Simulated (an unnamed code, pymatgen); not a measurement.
**Powder pattern of Zn₂GaNiSe₄**

```cif
data_sample
_cell_length_a 5.56432
_cell_length_b 5.56432
_cell_length_c 11.16857
_cell_angle_alpha 90.0000
_cell_angle_beta 90.0000
_cell_angle_gamma 90.0000
_space_group_name_H-M_alt 'I-42m'
_space_group_IT_number 121
loop_
_space_group_symop_operation_xyz
  'x,y,z'
  'y,-x,-z'
  '-x,-y,z'
  '-y,x,-z'
  'x,-y,-z'
  'y,x,z'
  '-x,y,-z'
  '-y,-x,z'
  'x+1/2,y+1/2,z+1/2'
  'y+1/2,-x+1/2,-z+1/2'
  '-x+1/2,-y+1/2,z+1/2'
  '-y+1/2,x+1/2,-z+1/2'
  'x+1/2,-y+1/2,-z+1/2'
  'y+1/2,x+1/2,z+1/2'
  '-x+1/2,y+1/2,-z+1/2'
  '-y+1/2,-x+1/2,z+1/2'
loop_
_atom_site_label
_atom_site_type_symbol
_atom_site_fract_x
_atom_site_fract_y
_atom_site_fract_z
_atom_site_occupancy
  Se1 Se 0.75909 0.24091 0.12075 1
  Ga1 Ga 0.500000 0.500000 0.000000 1
  Zn1 Zn 0.500000 0.000000 0.250000 1
  Ni1 Ni 0.000000 0.000000 0.000000 1
```

A made-up structure: cell and coordinates come from a PBEsol relaxation of a made-up starting structure.

Give the powder pattern for neutrons of λ = 1.225 Å, 2θ from 5° to 45° (lines of intensity 1 or more; isotropic B of 0.42 Å² (Se), 0.34 Å² (Ga), 0.47 Å² (Zn) and 0.47 Å² (Ni)).

```tsv
2θ (°)	d (Å)	I	hkl
12.594	5.5843	2.6	002
14.128	4.9804	2.4	101
17.911	3.9346	1.6	110
21.956	3.2164	100.0	112
31.208	2.2770	1.3	114
34.442	2.0688	1.1	213
36.213	1.9708	74.2	204
36.280	1.9673	36.9	220
38.549	1.8555	1.1	222
42.694	1.6826	26.9	116
42.811	1.6783	53.5	312
```

The strongest lines are 112 at 21.96°, 204 at 36.21° and 312 at 42.81°. These are simulated lines (pymatgen; kinematic powder neutron diffraction, constant wavelength, bound coherent scattering lengths of natural elements, Lorentz factor 1/(sin² θ cos θ), nuclear scattering alone).

Intensity goes as |F|² × multiplicity × Lorentz factor, with F = Σ b exp(−B s²) × Σ exp 2πi(hx + ky + lz) over the elements, s = sin θ/λ (b in fm):

| hkl | s (Å⁻¹) | Se: b·T × phase sum | Ga: b·T × phase sum | Zn: b·T × phase sum | Ni: b·T × phase sum | abs F | m | L | I |
| --- | --- | --- | --- | --- | --- | --- | --- | --- | --- |
| 112 | 0.155 | 7.89 × (0.00+7.96i) | 7.23 × (2.00) | 5.62 × (4.00) | 10.18 × (2.00) | 85.0 | 8 | 28.1 | 100.0 |
| 213 | 0.242 | 7.78 × (0.29+0.69i) | 7.14 × (-2.00) | 5.53 × (0.00) | 10.02 × (2.00) | 9.7 | 16 | 11.9 | 1.1 |
| 204 | 0.254 | 7.76 × (7.90) | 7.13 × (2.00) | 5.51 × (4.00) | 9.99 × (2.00) | 117.6 | 8 | 10.9 | 74.2 |

For 112, |F| is 71 % of what all atoms in phase would give; for 213 it is 8 %.

Measured cost of the runs behind these results (Zn2GaNiSe4), all on 4 threads of Arm Neoverse V1, shared host:

| program | run | level | atoms | k-mesh | cutoff | wall time |
| --- | --- | --- | --- | --- | --- | --- |
| pymatgen | neutron powder pattern | – | – | – | – | 1.5 s |
| unnamed code | cell relaxation | PBEsol, spin-polarised | 8 | 7×7×7 | 420 eV | 4.5 min |

[Logs are printed without paths, hosts, clocks, repeated set-up lines and the standing remarks that a program may print on its own settings, such as how far it seeks lower states.]

[A formula made up here can match a known compound.]
